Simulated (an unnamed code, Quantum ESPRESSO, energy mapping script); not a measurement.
# Spin model of CrSe2 in the CdI2 structure from collinear orders

Aim: the exchange couplings of CrSe2 in the CdI2 structure from the energies of a few collinear orders, and the ordering temperature that they give.

Main program and level: Quantum ESPRESSO 7.5; LDA with U = 3.85 eV on Cr d, ortho-atomic projectors; plane waves, U on orthogonalised atomic orbitals unless named otherwise, collinear spin, no spin–orbit coupling.

Report form: the programs' logs are mostly left out.

### Step 1. The structure

It takes space group P-3m1 (No. 164, trigonal). Conventional cell: a = 3.528 Å, b = 3.528 Å, c = 5.308 Å, α = 90.00°, β = 90.00°, γ = 120.00°. Cr has 6 Se at 2.49 Å nearest. Nearest to Se lie 3 Cr at 2.49 Å. CdI2 prototype, lattice guessed from radii. Farther neighbours and most contacts between anions are not listed.

Coordinates:

```cif
data_structure
_symmetry_space_group_name_H-M 'P 1'
_symmetry_Int_Tables_number 1
_cell_length_a 3.5281
_cell_length_b 3.5281
_cell_length_c 5.3083
_cell_angle_alpha 90.000
_cell_angle_beta 90.000
_cell_angle_gamma 120.000
_cell_volume 57.22
loop_
_atom_site_label
_atom_site_type_symbol
_atom_site_fract_x
_atom_site_fract_y
_atom_site_fract_z
_atom_site_occupancy
Cr1 Cr 0.00000 0.00000 0.00000 1
Se2 Se 0.33333 0.66667 0.26941 1
Se3 Se 0.66667 0.33333 0.73059 1
```

This cell was built for the study (CdI2 prototype, lattice guessed from radii), not taken from an experiment; the compound need not form in this structure.

The cell was relaxed beforehand in the unnamed code under PBEsol with U = 3.68 eV on Cr d, ortho-atomic projectors, D3(BJ) dispersion, from parallel moments.

The U corrects the self-interaction that lets semilocal functionals spread d and f electrons too far. Its value here is typed, not computed. These runs use Quantum ESPRESSO.

### Step 2. Parallel start in cell A (6 atoms)

Each cell gets its own parallel run on the same mesh, so that most of the mesh error cancels in the differences.

The potential files are GBRV's for LDA; pw.x takes the functional from them.

The input, pw.in:

```
&control
  calculation = 'scf'
  prefix = 'pw'
  outdir = './tmp/'
  pseudo_dir = './pseudo/'
  verbosity = 'low'
/
&system
  ibrav = 0
  nat = 6
  ntyp = 2
  ecutwfc = 45
  ecutrho = 360
  nbnd = 41
  occupations = 'smearing'
  smearing = 'fd'
  degauss = 0.00367493
  nspin = 2
  starting_magnetization(1) = 0.2143
/
&electrons
  conv_thr = 1.5e-08
  electron_maxstep = 120
  mixing_beta = 0.3
  mixing_mode = 'plain'
/
ATOMIC_SPECIES
  Cr 51.9961 Cr.upf
  Se 78.9710 Se.upf
CELL_PARAMETERS angstrom
  -3.52805220 0.00000000 0.00000000
  0.00000000 0.00000000 -5.30832437
  0.00000000 -6.11076566 0.00000000
ATOMIC_POSITIONS crystal
  Cr 0.50000000 0.00000000 0.50000000
  Cr 0.00000000 0.00000000 0.00000000
  Se 0.50000000 0.73059478 0.16666667
  Se 0.00000000 0.73059478 0.66666667
  Se 0.00000000 0.26940522 0.33333333
  Se 0.50000000 0.26940522 0.83333333
K_POINTS automatic
  8 6 5 0 0 0
HUBBARD {ortho-atomic}
U Cr-3d 3.85
```

The run is started by

```
$ OMP_NUM_THREADS=1 mpirun -n 4 pw.x -nk 4 -in pw.in > pw.out
```

Elapsed: 2.3 min, on 4 MPI ranks of Arm Neoverse V2, shared host; peak memory 1.1 GiB; 9.2 min of CPU time.

Spin moment in the sphere by atom:

```
atom  spin moment in the sphere (μB)
 Cr1                            2.99
 Cr2                            2.99
 Se3                           -0.22
 Se4                           -0.22
 Se5                           -0.22
 Se6                           -0.22
```

The run ends ferromagnetic.

### Step 3. Run 2 (compensated +−; cell A, 6 atoms)

This order reverses 4 of the 6 neighbours at 3.53 Å, 0 of the 2 neighbours at 5.31 Å and 4 of the 6 neighbours at 6.11 Å, counted for an average magnetic atom.

pw.in, as its differences from that of step 2:

```diff
@@ -10,6 +10,6 @@
   nat = 6
-  ntyp = 2
+  ntyp = 3
   ecutwfc = 45
   ecutrho = 360
-  nbnd = 41
+  nbnd = 38
   occupations = 'smearing'
@@ -19,2 +19,3 @@
   starting_magnetization(1) = 0.2143
+  starting_magnetization(2) = -0.2143
 /
@@ -27,3 +28,4 @@
 ATOMIC_SPECIES
-  Cr 51.9961 Cr.upf
+  Cr1 51.9961 Cr.upf
+  Cr2 51.9961 Cr.upf
   Se 78.9710 Se.upf
@@ -34,4 +36,4 @@
 ATOMIC_POSITIONS crystal
-  Cr 0.50000000 0.00000000 0.50000000
-  Cr 0.00000000 0.00000000 0.00000000
+  Cr1 0.50000000 0.00000000 0.50000000
+  Cr2 0.00000000 0.00000000 0.00000000
   Se 0.50000000 0.73059478 0.16666667
@@ -43,2 +45,3 @@
 HUBBARD {ortho-atomic}
-U Cr-3d 3.85
+U Cr1-3d 3.85
+U Cr2-3d 3.85
```

The job ended after 2.2 min (4 MPI ranks; peak memory 1.1 GiB).

Spin moment in the sphere by atom:

```
atom  spin moment in the sphere (μB)
 Cr1                            2.98
 Cr2                           -2.98
 Se3                            0.06
 Se4                           -0.06
 Se5                           -0.06
 Se6                            0.06
```

The run ends antiferromagnetic, 48.44 meV a magnetic atom above the parallel order of its cell (energies taken at zero occupation width, not the printed F).

### Step 4. Parallel start in cell B (6 atoms)

The parallel order again, as the reference for this cell.

This run holds the same structure in another cell (b 5.308 → 3.528 Å, c 6.111 → 10.617 Å, γ 90.0 → 120.0°).

The input, pw.in:

```
&control
  calculation = 'scf'
  prefix = 'pw'
  outdir = './tmp/'
  pseudo_dir = './pseudo/'
  verbosity = 'low'
/
&system
  ibrav = 0
  nat = 6
  ntyp = 2
  ecutwfc = 45
  ecutrho = 360
  nbnd = 41
  occupations = 'smearing'
  smearing = 'fd'
  degauss = 0.00367493
  nspin = 2
  starting_magnetization(1) = 0.2143
/
&electrons
  conv_thr = 1.5e-08
  electron_maxstep = 120
  mixing_beta = 0.3
  mixing_mode = 'plain'
/
ATOMIC_SPECIES
  Cr 51.9961 Cr.upf
  Se 78.9710 Se.upf
CELL_PARAMETERS angstrom
  3.52805220 0.00000000 0.00000000
  -1.76402610 3.05538283 0.00000000
  0.00000000 0.00000000 10.61664873
ATOMIC_POSITIONS crystal
  Cr 0.00000000 0.00000000 0.00000000
  Cr 0.00000000 0.00000000 0.50000000
  Se 0.33333333 0.66666667 0.13470261
  Se 0.33333333 0.66666667 0.63470261
  Se 0.66666667 0.33333333 0.36529739
  Se 0.66666667 0.33333333 0.86529739
K_POINTS automatic
  10 10 3 0 0 0
HUBBARD {ortho-atomic}
U Cr-3d 3.85
```

The job ended after 75 s (4 MPI ranks; peak memory 0.83 GiB).

The run ends ferromagnetic. For each magnetic atom its energy differs from the parallel run of the first cell by 2.79 meV, an error that one common reference would have brought in.

### Step 5. Run 4 (compensated +−; cell B, 6 atoms)

This order reverses 0 of the 6 neighbours at 3.53 Å, 2 of the 2 neighbours at 5.31 Å and 0 of the 6 neighbours at 6.11 Å, counted for an average magnetic atom.

pw.in, as its differences from that of step 4:

```diff
@@ -10,6 +10,6 @@
   nat = 6
-  ntyp = 2
+  ntyp = 3
   ecutwfc = 45
   ecutrho = 360
-  nbnd = 41
+  nbnd = 38
   occupations = 'smearing'
@@ -19,2 +19,3 @@
   starting_magnetization(1) = 0.2143
+  starting_magnetization(2) = -0.2143
 /
@@ -27,3 +28,4 @@
 ATOMIC_SPECIES
-  Cr 51.9961 Cr.upf
+  Cr1 51.9961 Cr.upf
+  Cr2 51.9961 Cr.upf
   Se 78.9710 Se.upf
@@ -34,4 +36,4 @@
 ATOMIC_POSITIONS crystal
-  Cr 0.00000000 0.00000000 0.00000000
-  Cr 0.00000000 0.00000000 0.50000000
+  Cr1 0.00000000 0.00000000 0.00000000
+  Cr2 0.00000000 0.00000000 0.50000000
   Se 0.33333333 0.66666667 0.13470261
@@ -43,2 +45,3 @@
 HUBBARD {ortho-atomic}
-U Cr-3d 3.85
+U Cr1-3d 3.85
+U Cr2-3d 3.85
```

Run time: 69 s. Hardware: 4 MPI ranks; peak memory 0.88 GiB.

The run ends antiferromagnetic, 16.73 meV a magnetic atom below the parallel order of its cell (energies taken at zero occupation width, not the printed F).

### Step 6. Order 5: parallel, cell C of 9 atoms

The input, pw.in:

```
&control
  calculation = 'scf'
  prefix = 'pw'
  outdir = './tmp/'
  pseudo_dir = './pseudo/'
  verbosity = 'low'
/
&system
  ibrav = 0
  nat = 9
  ntyp = 2
  ecutwfc = 45
  ecutrho = 360
  nbnd = 60
  occupations = 'smearing'
  smearing = 'fd'
  degauss = 0.00367493
  nspin = 2
  starting_magnetization(1) = 0.2143
/
&electrons
  conv_thr = 2.2e-08
  electron_maxstep = 120
  mixing_beta = 0.3
  mixing_mode = 'plain'
/
ATOMIC_SPECIES
  Cr 51.9961 Cr.upf
  Se 78.9710 Se.upf
CELL_PARAMETERS angstrom
  0.00000000 0.00000000 -5.30832437
  0.00000000 6.11076566 0.00000000
  5.29207830 -3.05538283 0.00000000
ATOMIC_POSITIONS crystal
  Cr 0.00000000 0.00000000 0.00000000
  Cr 0.00000000 0.33333333 0.66666667
  Cr 0.00000000 0.66666667 0.33333333
  Se 0.73059478 0.33333333 0.00000000
  Se 0.73059478 0.66666667 0.66666667
  Se 0.73059478 0.00000000 0.33333333
  Se 0.26940522 0.33333333 0.33333333
  Se 0.26940522 0.66666667 0.00000000
  Se 0.26940522 0.00000000 0.66666667
K_POINTS automatic
  6 6 6 0 0 0
HUBBARD {ortho-atomic}
U Cr-3d 3.85
```

Wall time 2.8 min (4 MPI ranks); peak memory 1.4 GiB.

The run ends ferromagnetic. For each magnetic atom its energy differs from the parallel run of the first cell by 4.07 meV, an error that one common reference would have brought in.

### Step 7. Order 6: uncompensated ++−, cell C of 9 atoms

This order reverses 4 of the 6 neighbours at 3.53 Å, 0 of the 2 neighbours at 5.31 Å and 0 of the 6 neighbours at 6.11 Å, counted for an average magnetic atom.

pw.in, as its differences from that of step 6:

```diff
@@ -10,6 +10,6 @@
   nat = 9
-  ntyp = 2
+  ntyp = 3
   ecutwfc = 45
   ecutrho = 360
-  nbnd = 60
+  nbnd = 57
   occupations = 'smearing'
@@ -19,2 +19,3 @@
   starting_magnetization(1) = 0.2143
+  starting_magnetization(2) = -0.2143
 /
@@ -27,3 +28,4 @@
 ATOMIC_SPECIES
-  Cr 51.9961 Cr.upf
+  Cr1 51.9961 Cr.upf
+  Cr2 51.9961 Cr.upf
   Se 78.9710 Se.upf
@@ -34,5 +36,5 @@
 ATOMIC_POSITIONS crystal
-  Cr 0.00000000 0.00000000 0.00000000
-  Cr 0.00000000 0.33333333 0.66666667
-  Cr 0.00000000 0.66666667 0.33333333
+  Cr1 0.00000000 0.00000000 0.00000000
+  Cr1 0.00000000 0.33333333 0.66666667
+  Cr2 0.00000000 0.66666667 0.33333333
   Se 0.73059478 0.33333333 0.00000000
@@ -46,2 +48,3 @@
 HUBBARD {ortho-atomic}
-U Cr-3d 3.85
+U Cr1-3d 3.85
+U Cr2-3d 3.85
```

Run time: 3 min. Hardware: 4 MPI ranks; peak memory 1.4 GiB; 12 min of CPU time.

The run ends ferrimagnetic, 65.38 meV a magnetic atom above the parallel order of its cell (energies taken at zero occupation width, not the printed F).

### Step 8. Parallel start in cell D (6 atoms)

A new cell needs its own zero of energy.

The input, pw.in:

```
&control
  calculation = 'scf'
  prefix = 'pw'
  outdir = './tmp/'
  pseudo_dir = './pseudo/'
  verbosity = 'low'
/
&system
  ibrav = 0
  nat = 6
  ntyp = 2
  ecutwfc = 45
  ecutrho = 360
  nbnd = 41
  occupations = 'smearing'
  smearing = 'fd'
  degauss = 0.00367493
  nspin = 2
  starting_magnetization(1) = 0.2143
/
&electrons
  conv_thr = 1.5e-08
  electron_maxstep = 120
  mixing_beta = 0.3
  mixing_mode = 'plain'
/
ATOMIC_SPECIES
  Cr 51.9961 Cr.upf
  Se 78.9710 Se.upf
CELL_PARAMETERS angstrom
  -3.52805220 0.00000000 0.00000000
  0.00000000 6.11076566 0.00000000
  1.76402610 -3.05538283 -5.30832437
ATOMIC_POSITIONS crystal
  Cr 0.00000000 0.00000000 0.00000000
  Cr 0.50000000 0.50000000 0.00000000
  Se 0.86529739 0.19863072 0.73059478
  Se 0.36529739 0.69863072 0.73059478
  Se 0.13470261 0.80136928 0.26940522
  Se 0.63470261 0.30136928 0.26940522
K_POINTS automatic
  9 6 9 0 0 0
HUBBARD {ortho-atomic}
U Cr-3d 3.85
```

Run time: 6.8 min. Hardware: 4 MPI ranks; peak memory 1.7 GiB; 27 min of CPU time.

The run ends ferromagnetic. For each magnetic atom its energy differs from the parallel run of the first cell by 2.35 meV, an error that one common reference would have brought in.

### Step 9. Compensated +− start in cell D (6 atoms)

This order reverses 4 of the 6 neighbours at 3.53 Å, 2 of the 2 neighbours at 5.31 Å and 4 of the 6 neighbours at 6.11 Å, counted for an average magnetic atom.

pw.in, as its differences from that of step 8:

```diff
@@ -10,6 +10,6 @@
   nat = 6
-  ntyp = 2
+  ntyp = 3
   ecutwfc = 45
   ecutrho = 360
-  nbnd = 41
+  nbnd = 38
   occupations = 'smearing'
@@ -19,2 +19,3 @@
   starting_magnetization(1) = 0.2143
+  starting_magnetization(2) = -0.2143
 /
@@ -27,3 +28,4 @@
 ATOMIC_SPECIES
-  Cr 51.9961 Cr.upf
+  Cr1 51.9961 Cr.upf
+  Cr2 51.9961 Cr.upf
   Se 78.9710 Se.upf
@@ -34,4 +36,4 @@
 ATOMIC_POSITIONS crystal
-  Cr 0.00000000 0.00000000 0.00000000
-  Cr 0.50000000 0.50000000 0.00000000
+  Cr1 0.00000000 0.00000000 0.00000000
+  Cr2 0.50000000 0.50000000 0.00000000
   Se 0.86529739 0.19863072 0.73059478
@@ -43,2 +45,3 @@
 HUBBARD {ortho-atomic}
-U Cr-3d 3.85
+U Cr1-3d 3.85
+U Cr2-3d 3.85
```

Wall time 6.1 min (4 MPI ranks); peak memory 1.9 GiB; 24 min of CPU time.

The run ends antiferromagnetic, 66.76 meV a magnetic atom above the parallel order of its cell (energies taken at zero occupation width, not the printed F).

### Step 10. The fit

Each energy difference is a sum of couplings weighted by the pairs that the order reverses. A few near shells are fitted to the differences by least squares. Energies are those extrapolated to zero occupation width, not the free energies F.

The orders side by side; each is measured from the parallel order in the same cell and on the same mesh:

```
                      order  atoms  energy (meV a magnetic atom)  moments (μB)  moments kept as typed  opposed neighbours at 3.53, 5.31, 6.11 Å
         parallel in cell A      6                          0.00          2.99                    yes                                   0, 0, 0
   compensated +− in cell A      6                         48.44          2.98                    yes                                   4, 0, 4
         parallel in cell B      6                          0.00          2.99                    yes                                   0, 0, 0
   compensated +− in cell B      6                        -16.73          3.06                    yes                                   0, 2, 0
         parallel in cell C      9                          0.00          2.98                    yes                                   0, 0, 0
uncompensated ++− in cell C      9                         65.38  2.93 to 2.97                    yes                                   4, 0, 0
         parallel in cell D      6                          0.00          2.98                    yes                                   0, 0, 0
   compensated +− in cell D      6                         66.76          2.97                    yes                                   4, 2, 4
```

The Heisenberg fit (each pair counts twice, positive J is ferromagnetic):

```
 pair  distance (Å)  neighbours  J (meV)
Cr–Cr          3.53           6     8.17
Cr–Cr          5.31           2    -1.26
Cr–Cr          6.11           6   -0.657
```

These orders cannot tell some unfitted shells from fitted ones: the value at 3.53 Å holds J(3.53) + J(7.06) + 2 J(8.83), the value at 5.31 Å holds J(5.31) + 6 J(8.83) and the value at 6.11 Å holds J(6.11) − J(7.06) − 2 J(8.83); other unfitted shells add to the values wholly or in part.

Adding the shell at 6.37 Å gives 10, 2.4, -2.1 and -1.1 meV, an exact solve that tests nothing.

Limits of this fit: it misses the energies by up to 12 meV, so no temperature is drawn.

### Step 11. Beside the first set of runs

The first set of orders, under PBE+U (3.85 eV), QE, GBRV, took 1.8 h of CPU time summed over its finished orders (seed run apart), these 1.7 h.

```
        quantity  this set  first set
J at 3.53 Å, meV      8.17       9.80
J at 5.31 Å, meV     -1.26      -1.95
J at 6.11 Å, meV    -0.657     -0.743
```

The coupling that led in the first set goes from 9.80 to 8.17 meV.

### Step 12. Summary of results

```json
{"lowest order tried": "compensated +− in cell B", "largest fitted value (a combination of shells), Cr–Cr at 3.53 Å": "8.17 meV"}
```

**Reading.** Of the orders tried, CrSe2 in the CdI2 structure prefers the order “compensated +− in cell B” under LDA+U (3.85 eV), QE, GBRV, with 0 of 6 neighbours at 3.53 Å, 2 of 2 neighbours at 5.31 Å and 0 of 6 neighbours at 6.11 Å opposed. The coupling at 3.53 Å is 0.83 times that of the first set, at 0.95 times the CPU time. The largest fitted value is 8.2 meV, at 3.53 Å. It is a combination of shells that these orders cannot split, so neither its size nor its sign can be laid on that pair alone. The orders also reverse pairs at 6.37 and 7.06 Å, which are not fitted, so the fitted values hold their part too. With 4 differences for 3 couplings the fit misses by 12 meV at most, which is not small: farther shells, terms beyond the Heisenberg form or the mesh can cause that. In the fitted orders moments change by up to 2.5 % against the parallel run of the same cell, so their size stays put. Every order is gapless on its mesh at this level. In a metal exchange reaches farther, and a short model of fixed moments is less apt; where the compound is in fact an insulator, these couplings come from a wrongly metallic state. The cell was built from a prototype and relaxed; a distortion that needs a larger cell, or another structure that the compound may prefer, is not captured.

[Logs and program files are shortened in this print: banners, set-up blocks, solver, clock and traceback lines can be left out without a mark of their own.]

[Logs are printed without paths, hosts, clocks, repeated set-up lines and the standing remarks that a program may print on its own settings, such as how far it seeks lower states.]

[Hosts, paths, dates, database ids (printed as entryN), source tags and the programs' standing remarks are cut or masked in the printed files.]

[Where a cell is said to come from a database of computed structures, the database is the Materials Project.]
